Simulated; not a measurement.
# Elastic response of H11RhC6NClO2 (P-1) (88 atoms), part 2 of 3

How stiff is H11RhC6NClO2 (P-1) (88 atoms), and how do its levels respond to strain?

Kohn-Sham DFT, PBE+D3(BJ), PAW (set soft_2), plane waves.

The cell: 44 H, 4 Rh, 24 C, 4 N, 4 Cl and 8 O. The main run has no spin polarisation.

So far. Step 2 (Single point at the start): The r.m.s. force at the start is 1.4 eV/Å. Step 3 (Cell and atoms relaxed): The relaxation converged after 7 steps, with a largest force component of 0.038 eV/Å.

## 4. Single point at the relaxed geometry

The electronic structure is read at the final geometry, in a run of its own.

Contents of input.yaml:

```yaml
crystal:
  lattice:
    - [14.33098, -0.00357, -0.03001]
    - [3.57974, 6.53313, -0.00056]
    - [2.49062, 0.9238, 10.40918]
  atoms:
    - { symbol: H, position: [0.48433, 0.16317, 0.12639] }
    - { symbol: H, position: [0.01572, 0.83648, 0.87385] }
    - { symbol: H, position: [0.44074, 0.18237, 0.29354] }
    - { symbol: H, position: [0.05884, 0.81695, 0.70672] }
    - { symbol: H, position: [0.39769, 0.5495, 0.08698] }
    - { symbol: H, position: [0.1022, 0.45004, 0.91352] }
    [... 76 atom lines left out ...]
    - { symbol: Cl, position: [0.62305, 0.69504, 0.12986] }
    - { symbol: Cl, position: [0.87658, 0.30451, 0.87113] }
    - { symbol: O, position: [0.99451, 0.78495, 0.47864] }
    - { symbol: O, position: [0.5067, 0.2149, 0.52172] }
    - { symbol: O, position: [0.75584, 0.18433, 0.54464] }
    - { symbol: O, position: [0.74494, 0.81538, 0.45597] }
kpoints:
  mp_grid: { grid: [1, 2, 1] }
hamiltonian:
  xc: pbe
  dispersion: d3bj
scf:
  occupations: { method: gaussian, width: 0.025 }
output:
  forces: true
  stress: true
  populations: true
  dos:
    method: { smearing: { sigma: 0.08 } }
    de: 0.1
    projected: { site_lists: { C: [C], Cl: [Cl], H: [H], "N": ["N"], O: [O] } }
  eigenvalues: true
  write_density: true
  write_potential: true
  volumetric_format: npy
```

Launch:

```sh
> dft run input.yaml --threads 4 --pin off --max-ram 8192MiB --backend cpu --events-out ev --progress --plain --runs-dir out
```

Numbers of over 12 decimals in the logs are rounded to 6 here.

Log:

```text
[...]
Crystal: 88 atoms, lattice volume = 975.101 Å³
Basis set: ecut = 420 eV, 19073 PW (Γ), exchange–correlation on 192×100×144 points (8 copies of the dense FFT grid, shifted against one another)
Bands: 240, of which v1, the nominal top of the filled ones, is band 152 counted from 1 (151 counted from 0)
Symmetry: 1 space group operations
[...]
k-points: 2
[...]
SCF iter   1: F=—  HF=-42742.880190 eV  |F-HF|=—  |Δ(HF+E_count)|=         —  Δρ=1.10e-2  dr2=1.95e0  ethr=1.77e-3  ⟨swp⟩=6.0  Hψ=2125  notcnv=0  defer=24
[...]
SCF iter  12: F=-42742.437879 eV  HF=-42742.437879 eV  |F-HF|=5.03e-8  |Δ(HF+E_count)|=   5.36e-8  Δρ=2.38e-6  dr2=7.69e-8  ethr=3.29e-11  ⟨swp⟩=16.0  Hψ=3909  notcnv=0
SCF 1 converged in 12 iterations: F = -42742.437879 eV  dr2 = 7.69e-8
[...]
SCF converged after 12 iterations
Free energy (F): -42742.437879 eV
[...]
Internal energy: -42742.437879 eV  (E = F + TS)
E sigma→0 (E₀):  -42742.437879 eV
Fermi energy:    2.651152 eV
[...]
--- Forces (eV/Å), atoms counted from 1 ---
  atom   1  H     -0.00056946    -0.00493139     0.00439547
  atom   2  H     -0.00311318    -0.00088151    -0.00233432
  atom   3  H      0.00417069    -0.00186658    -0.00205842
  atom   4  H     -0.00586460    -0.00380807     0.00239851
  atom   5  H      0.00311213     0.00245903     0.00447270
  atom   6  H      0.00243612     0.00138317    -0.00284533
  atom   7  H      0.00108634     0.00544823     0.00203892
  atom   8  H      0.00200856    -0.00192581    -0.00334220
  atom   9  H      0.00305221     0.00308964    -0.00401928
  atom  10  H     -0.00026388     0.00259657     0.00415845
  atom  11  H     -0.00580335    -0.00192715     0.00130158
  atom  12  H      0.00023795     0.00466588    -0.00112023
  atom  13  H     -0.00859301     0.00377587     0.00208419
  atom  14  H     -0.00037547     0.00369060     0.00434873
[...]
atom  87  O      0.00613856     0.00124183     0.00818051
  atom  88  O     -0.00537709     0.01900677    -0.03456844
  max |Σ_I F_I| component: 1.46e-4 eV/Å
--- Stress (GPa, compression-positive) ---
       -0.022564       0.005806      -0.012685
        0.005806      -0.014685      -0.002863
       -0.012685      -0.002864      -0.017125
  P = ⅓ Tr σ = -0.0181 GPa (-0.181 kbar)
--- Band table (eV) ---
[...]
--- Löwdin populations: 88 sites ---
  site symbol       q [e]
     0      H      0.8168
     1      H      0.8167
     2      H      0.8116
[...]
87      O      6.1572
  spilling = 0.009686 (of n_electrons = 304.000000)
```

Wall time 11 s (4 threads of Intel Xeon 6975P-C (Granite Rapids), shared host); peak memory 2.5 GiB.

The run gave:

* free energy: -42742.4379 eV
* free energy per atom: -485.7095 eV/atom
* SCF cycles: 12
* pressure: -0.01812 GPa
* r.m.s. force component: 0.01162 eV/Å
* longest force: 0.04903 eV/Å
* Fermi energy: 2.651 eV
* gap (highest filled to lowest empty level): 2.886 eV
* spilling of the projection: 0.009686

## 5. Volume -3 %

The relaxed cell is scaled evenly and the atoms are relaxed again; the stress at the end gives one point of P(V).

input.yaml, the sections that differ from step 4:

```yaml
crystal:
  lattice:
    - [14.18621, -0.00353, -0.02971]
    - [3.54358, 6.46713, -0.00055]
    - [2.46546, 0.91447, 10.30403]
  atoms:
    [... the 88 atom lines of step 4 ...]
output:
  forces: true
  eigenvalues: true
  stress: true
relax:
  f_tol: 0.05
  max_steps: 70
# kpoints, hamiltonian, scf: as in step 4
```

Log:

```text
Warning: output.stress: scf.convergence.dr2_threshold = 1e-7 eV (the SCF's general default) is looser than the 8.8e-9 eV advised for a printed stress (1e-10 eV for each atom of the cell: 88). What an SCF threshold leaves in a stress goes as its square root, and in the free energy as the threshold itself, and one threshold admits the most on a small cell: [...]
[...]
Crystal: 88 atoms, lattice volume = 945.847 Å³
Basis set: ecut = 420 eV, 18481 PW (Γ), exchange–correlation on 192×100×144 points (8 copies of the dense FFT grid, shifted against one another)
Bands: 240, of which v1, the nominal top of the filled ones, is band 152 counted from 1 (151 counted from 0)
Symmetry: 1 space group operations
[...]
k-points: 2
[...]
SCF iter   1: F=—  HF=-42742.632215 eV  |F-HF|=—  |Δ(HF+E_count)|=         —  Δρ=1.16e-2  dr2=2.10e0  ethr=1.77e-3  ⟨swp⟩=6.0  Hψ=2131  notcnv=0  defer=25
[...]
SCF iter   8: F=—  HF=-42742.155661 eV  |F-HF|=—  |Δ(HF+E_count)|=   3.08e-5  Δρ=6.79e-5  dr2=6.38e-5  ethr=1.65e-8  ⟨swp⟩=12.0  Hψ=2844  notcnv=0
SCF iter   9: F=-42742.155650 eV  HF=-42742.155657 eV  |F-HF|=7.09e-6  |Δ(HF+E_count)|=   4.10e-6  Δρ=2.81e-5  dr2=1.04e-5  ethr=1.65e-8  ⟨swp⟩=4.0  Hψ=1950  notcnv=0
SCF 1 converged in 9 iterations: F = -42742.155650 eV  dr2 = 1.04e-5
[...]
relax step   1: F+E_penalty+E_count = -42742.15564978 eV  Δ(F+E_penalty+E_count) = +0.000e0 eV  max|allowed force component| = 1.074e0 eV/Å  Δτ_max = 0.0000 Å  (9 SCF iters, dr2 threshold 6.25e-5 eV, accepted)
[...]
relax step   2: F+E_penalty+E_count = -42742.40340935 eV  Δ(F+E_penalty+E_count) = -2.478e-1 eV  max|allowed force component| = 1.433e-1 eV/Å  Δτ_max = 0.0552 Å  (6 SCF iters, dr2 threshold 7.21e-5 eV, accepted)
[...]
relax step   3: F+E_penalty+E_count = -42742.41503907 eV  Δ(F+E_penalty+E_count) = -1.163e-2 eV  max|allowed force component| = 1.309e-1 eV/Å  Δτ_max = 0.0507 Å  (10 SCF iters, accepted)
relax step   4: F+E_penalty+E_count = -42742.42243836 eV  Δ(F+E_penalty+E_count) = -7.399e-3 eV  max|allowed force component| = 8.818e-2 eV/Å  Δτ_max = 0.0331 Å  (10 SCF iters, accepted)
relax step   5: F+E_penalty+E_count = -42742.42425576 eV  Δ(F+E_penalty+E_count) = -1.817e-3 eV  max|allowed force component| = 8.958e-3 eV/Å  Δτ_max = 0.0100 Å  (6 SCF iters, dr2 threshold 3.53e-6 eV, accepted)
[...]
relax step   6: F+E_penalty+E_count = -42742.42425584 eV  Δ(F+E_penalty+E_count) = -8.459e-8 eV  max|allowed force component| = 8.782e-3 eV/Å  Δτ_max = 0.0000 Å  (4 SCF iters, accepted)
SCF converged after 4 iterations
Free energy (F): -42742.424256 eV
[...]
Internal energy: -42742.424256 eV  (E = F + TS)
E sigma→0 (E₀):  -42742.424256 eV
Fermi energy:    2.862740 eV
[...]
Σ components = -42742.424256   (vs F -42742.424256, Δ=0.00e0)
--- Forces (eV/Å), atoms counted from 1 ---
  atom   1  H     -0.00338169     0.00208482    -0.00095802
  atom   2  H      0.00401870    -0.00230028     0.00122145
  atom   3  H     -0.00211397     0.00049764    -0.00098269
  atom   4  H      0.00165997    -0.00078035     0.00058849
[...]
atom  88  O      0.00051719    -0.00176110     0.00356445
  max |Σ_I F_I| component: 6.38e-5 eV/Å
--- Stress (GPa, compression-positive) ---
        0.209080       0.014749      -0.025648
        0.014750       0.218814      -0.025898
       -0.025648      -0.025898       0.245257
  P = ⅓ Tr σ = 0.2244 GPa (2.244 kbar)
--- Band table (eV) ---
[...]
--- Relaxed structure (6 steps of the walk, 6 accepted, 0 SCFs on fresh bases) ---
  F+E_penalty+E_count = -42742.42425584 eV   max|allowed force component| = 8.782e-3 eV/Å
  atoms:
    - { symbol: H, position: [0.486408, 0.161542, 0.125922] }
    - { symbol: H, position: [0.013725, 0.838157, 0.873967] }
    - { symbol: H, position: [0.442257, 0.182378, 0.294479] }
    - { symbol: H, position: [0.057731, 0.817203, 0.705398] }
[...]
- { symbol: O, position: [0.744273, 0.817430, 0.453267] }
```

Elapsed: 37 s, on 4 threads; peak memory 2.4 GiB; 2.3 min of CPU time.

The program notes that the SCF threshold is loose for the stress.

The relaxation converged after 6 steps, 0.269 eV below its start, with a largest force component of 0.0088 eV/Å.

Volume -3 %: the energy stands 0.0136 eV above that of the reference, at a pressure of 0.224 GPa.

## 6. Volume +3 %

The relaxed cell is scaled to another volume.

Input and log are left out; they have the form of those shown for this kind of step.

Elapsed: 29 s, on 4 threads of Intel Xeon 6975P-C (Granite Rapids), shared host; peak memory 2.6 GiB.

The relaxation converged after 4 steps, 0.243 eV below its start, with a largest force component of 0.033 eV/Å.

Volume +3 %: the energy stands 0.0220 eV above that of the reference, at a pressure of -0.186 GPa.

## 7. Volume -6 %

The relaxed cell is scaled to another volume.

Input and log are left out; they have the form of those shown for this kind of step.

It took 38 s on 4 threads of Intel Xeon 6975P-C (Granite Rapids), shared host; peak memory 2.4 GiB; 2.4 min of CPU time.

The relaxation converged after 6 steps, 1.12 eV below its start, with a largest force component of 0.020 eV/Å.

Volume -6 %: the energy stands 0.0827 eV above that of the reference, at a pressure of 0.565 GPa.

## 8. Volume +6 %

The relaxed cell is scaled to another volume.

Input and log are left out; they have the form of those shown for this kind of step.

Wall time 37 s (4 threads of Intel Xeon 6975P-C (Granite Rapids), shared host); peak memory 2.6 GiB; 2.3 min of CPU time.

The relaxation converged after 5 steps, 0.931 eV below its start, with a largest force component of 0.035 eV/Å.

Volume +6 %: the energy stands 0.0743 eV above that of the reference, at a pressure of -0.371 GPa.

## 9. Volume -10 %

The relaxed cell is scaled to another volume.

input.yaml, the sections that differ from step 5:

```yaml
crystal:
  lattice:
    - [13.83641, -0.00345, -0.02897]
    - [3.4562, 6.30767, -0.00054]
    - [2.40467, 0.89192, 10.04995]
  atoms:
    [... the 88 atom lines of step 4 ...]
# kpoints, hamiltonian, scf, output, relax: as in step 5
```

Log:

```text
[...]
Crystal: 88 atoms, lattice volume = 877.591 Å³
Basis set: ecut = 420 eV, 17103 PW (Γ), exchange–correlation on 192×100×144 points (8 copies of the dense FFT grid, shifted against one another)
Bands: 240, of which v1, the nominal top of the filled ones, is band 152 counted from 1 (151 counted from 0)
Symmetry: 1 space group operations
[...]
k-points: 2
[...]
SCF iter   1: F=—  HF=-42739.399206 eV  |F-HF|=—  |Δ(HF+E_count)|=         —  Δρ=1.30e-2  dr2=2.41e0  ethr=1.77e-3  ⟨swp⟩=6.0  Hψ=2131  notcnv=0  defer=29
[...]
SCF iter   7: F=—  HF=-42738.846638 eV  |F-HF|=—  |Δ(HF+E_count)|=   1.32e-4  Δρ=7.14e-5  dr2=4.54e-5  ethr=1.52e-7  ⟨swp⟩=2.0  Hψ=540  notcnv=0  defer=160
SCF iter   8: F=-42738.846636 eV  HF=-42738.846662 eV  |F-HF|=2.66e-5  |Δ(HF+E_count)|=   2.39e-5  Δρ=5.54e-5  dr2=3.62e-5  ethr=1.49e-8  ⟨swp⟩=12.5  Hψ=2826  notcnv=0
SCF 1 converged in 8 iterations: F = -42738.846636 eV  dr2 = 3.62e-5
[...]
relax step   1: F+E_penalty+E_count = -42738.84663569 eV  Δ(F+E_penalty+E_count) = +0.000e0 eV  max|allowed force component| = 3.956e0 eV/Å  Δτ_max = 0.0000 Å  (8 SCF iters, dr2 threshold 6.25e-5 eV, accepted)
[...]
relax step   2: F+E_penalty+E_count = -42741.88732348 eV  Δ(F+E_penalty+E_count) = -3.041e0 eV  max|allowed force component| = 4.765e-1 eV/Å  Δτ_max = 0.1860 Å  (7 SCF iters, dr2 threshold 1.00e-4 eV, accepted)
[...]
relax step   3: F+E_penalty+E_count = -42741.90107537 eV  Δ(F+E_penalty+E_count) = -1.375e-2 eV  max|allowed force component| = 5.202e-1 eV/Å  Δτ_max = 0.1778 Å  (10 SCF iters, dr2 threshold 1.42e-5 eV, accepted)
relax step   4: F+E_penalty+E_count = -42742.11726114 eV  Δ(F+E_penalty+E_count) = -2.162e-1 eV  max|allowed force component| = 1.664e-1 eV/Å  Δτ_max = 0.1122 Å  (8 SCF iters, dr2 threshold 1.69e-5 eV, accepted)
relax step   5: F+E_penalty+E_count = -42742.11775855 eV  Δ(F+E_penalty+E_count) = -4.974e-4 eV  max|allowed force component| = 2.142e-1 eV/Å  Δτ_max = 0.0947 Å  (8 SCF iters, dr2 threshold 2.84e-6 eV, accepted)
relax step   6: F+E_penalty+E_count = -42742.13114624 eV  Δ(F+E_penalty+E_count) = -1.339e-2 eV  max|allowed force component| = 9.971e-2 eV/Å  Δτ_max = 0.0680 Å  (9 SCF iters, dr2 threshold 4.70e-6 eV, accepted)
[...]
relax step   7: F+E_penalty+E_count = -42742.13569745 eV  Δ(F+E_penalty+E_count) = -4.551e-3 eV  max|allowed force component| = 4.396e-2 eV/Å  Δτ_max = 0.0297 Å  (10 SCF iters, accepted)
SCF converged after 10 iterations
Free energy (F): -42742.135697 eV
[...]
Internal energy: -42742.135697 eV  (E = F + TS)
E sigma→0 (E₀):  -42742.135697 eV
Fermi energy:    3.419456 eV
[...]
Σ components = -42742.135697   (vs F -42742.135697, Δ=0.00e0)
--- Forces (eV/Å), atoms counted from 1 ---
  atom   1  H     -0.00290432     0.00085325    -0.00006914
  atom   2  H      0.00277465    -0.00062218     0.00004871
  atom   3  H     -0.00382170     0.00255223    -0.00335223
  atom   4  H      0.00380928    -0.00290074     0.00336377
[...]
atom  88  O      0.00464205    -0.00160653     0.00632352
  max |Σ_I F_I| component: 1.26e-5 eV/Å
--- Stress (GPa, compression-positive) ---
        1.198979       0.039731      -0.055639
        0.039732       1.193181      -0.079667
       -0.055639      -0.079668       1.228252
  P = ⅓ Tr σ = 1.2068 GPa (12.068 kbar)
--- Band table (eV) ---
[...]
--- Relaxed structure (7 steps of the walk, 7 accepted, 0 SCFs on fresh bases) ---
  F+E_penalty+E_count = -42742.13569745 eV   max|allowed force component| = 4.396e-2 eV/Å
  atoms:
    - { symbol: H, position: [0.493195, 0.160254, 0.122116] }
    - { symbol: H, position: [0.00697378, 0.839223, 0.878162] }
    - { symbol: H, position: [0.449684, 0.174627, 0.295423] }
    - { symbol: H, position: [0.050193, 0.825058, 0.704799] }
[...]
- { symbol: O, position: [0.739014, 0.829704, 0.446633] }
```

The job ended after 45 s (4 threads; peak memory 2.3 GiB; 2.8 min of CPU time).

The relaxation converged after 7 steps, 3.29 eV below its start, with a largest force component of 0.044 eV/Å.

Volume -10 %: the energy stands 0.302 eV above that of the reference, at a pressure of 1.21 GPa.

## 10. Stretched by 1 % along x

The relaxed cell is strained along x alone, which gives the stiffness along x and its coupling to y and z.

input.yaml, the sections that differ from step 9:

```yaml
crystal:
  lattice:
    - [14.47429, -0.00357, -0.03001]
    - [3.61554, 6.53313, -0.00056]
    - [2.51553, 0.9238, 10.40918]
  atoms:
    [... the 88 atom lines of step 4 ...]
# kpoints, hamiltonian, scf, output, relax: as in step 9
```

Log:

```text
[...]
Crystal: 88 atoms, lattice volume = 984.852 Å³
Basis set: ecut = 420 eV, 19277 PW (Γ), exchange–correlation on 200×100×144 points (8 copies of the dense FFT grid, shifted against one another)
Bands: 240, of which v1, the nominal top of the filled ones, is band 152 counted from 1 (151 counted from 0)
Symmetry: 1 space group operations
[...]
k-points: 2
[...]
SCF iter   1: F=—  HF=-42742.827688 eV  |F-HF|=—  |Δ(HF+E_count)|=         —  Δρ=1.09e-2  dr2=1.93e0  ethr=1.77e-3  ⟨swp⟩=6.0  Hψ=2126  notcnv=0  defer=30
[...]
SCF iter   8: F=—  HF=-42742.392968 eV  |F-HF|=—  |Δ(HF+E_count)|=   3.06e-5  Δρ=7.93e-5  dr2=8.88e-5  ethr=1.83e-8  ⟨swp⟩=12.0  Hψ=3025  notcnv=0
SCF iter   9: F=-42742.392959 eV  HF=-42742.392959 eV  |F-HF|=3.88e-7  |Δ(HF+E_count)|=   9.26e-6  Δρ=2.03e-5  dr2=4.31e-6  ethr=1.83e-8  ⟨swp⟩=4.0  Hψ=1881  notcnv=0
SCF 1 converged in 9 iterations: F = -42742.392959 eV  dr2 = 4.31e-6
[...]
relax step   1: F+E_penalty+E_count = -42742.39295880 eV  Δ(F+E_penalty+E_count) = +0.000e0 eV  max|allowed force component| = 3.457e-1 eV/Å  Δτ_max = 0.0000 Å  (9 SCF iters, dr2 threshold 6.25e-5 eV, accepted)
[...]
relax step   2: F+E_penalty+E_count = -42742.42829720 eV  Δ(F+E_penalty+E_count) = -3.534e-2 eV  max|allowed force component| = 1.699e-1 eV/Å  Δτ_max = 0.0331 Å  (7 SCF iters, dr2 threshold 7.47e-6 eV, accepted)
[...]
relax step   3: F+E_penalty+E_count = -42742.43263282 eV  Δ(F+E_penalty+E_count) = -4.336e-3 eV  max|allowed force component| = 9.062e-2 eV/Å  Δτ_max = 0.0440 Å  (10 SCF iters, accepted)
[...]
relax step   4: F+E_penalty+E_count = -42742.43479921 eV  Δ(F+E_penalty+E_count) = -2.166e-3 eV  max|allowed force component| = 4.926e-2 eV/Å  Δτ_max = 0.0258 Å  (9 SCF iters, accepted)
SCF converged after 9 iterations
Free energy (F): -42742.434799 eV
[...]
Internal energy: -42742.434799 eV  (E = F + TS)
E sigma→0 (E₀):  -42742.434799 eV
Fermi energy:    2.582902 eV
[...]
Σ components = -42742.434799   (vs F -42742.434799, Δ=0.00e0)
--- Forces (eV/Å), atoms counted from 1 ---
  atom   1  H      0.01000112    -0.00474417     0.00050493
  atom   2  H     -0.01084643     0.00439267    -0.00039920
  atom   3  H      0.01032170    -0.00240877     0.00197195
  atom   4  H     -0.01068693     0.00189876    -0.00203780
[...]
atom  88  O      0.00044005     0.00004103    -0.00186680
  max |Σ_I F_I| component: 5.02e-6 eV/Å
--- Stress (GPa, compression-positive) ---
       -0.154727      -0.017427      -0.014100
       -0.017426      -0.065633       0.012764
       -0.014103       0.012762      -0.037335
  P = ⅓ Tr σ = -0.0859 GPa (-0.859 kbar)
--- Band table (eV) ---
[...]
--- Relaxed structure (4 steps of the walk, 4 accepted, 0 SCFs on fresh bases) ---
  F+E_penalty+E_count = -42742.43479921 eV   max|allowed force component| = 4.926e-2 eV/Å
  atoms:
    - { symbol: H, position: [0.482813, 0.160882, 0.127858] }
    - { symbol: H, position: [0.017281, 0.838633, 0.872282] }
    - { symbol: H, position: [0.438459, 0.182768, 0.294678] }
    - { symbol: H, position: [0.061297, 0.816718, 0.705415] }
[...]
- { symbol: O, position: [0.745815, 0.813263, 0.455801] }
```

Wall time 30 s (4 threads); peak memory 2.5 GiB.

The relaxation converged after 4 steps, 0.0418 eV below its start, with a largest force component of 0.049 eV/Å.

Stretched by 1 % along x: the energy stands 0.00308 eV above that of the reference, at a pressure of -0.0859 GPa.

[end of part 2 of 3]

[Logs are printed without paths, hosts, clocks, repeated set-up lines and the standing remarks that a program may print on its own settings, such as how far it seeks lower states.]

[Hosts, paths, dates, database ids (printed as entryN), source tags and the programs' standing remarks are cut or masked in the printed files.]
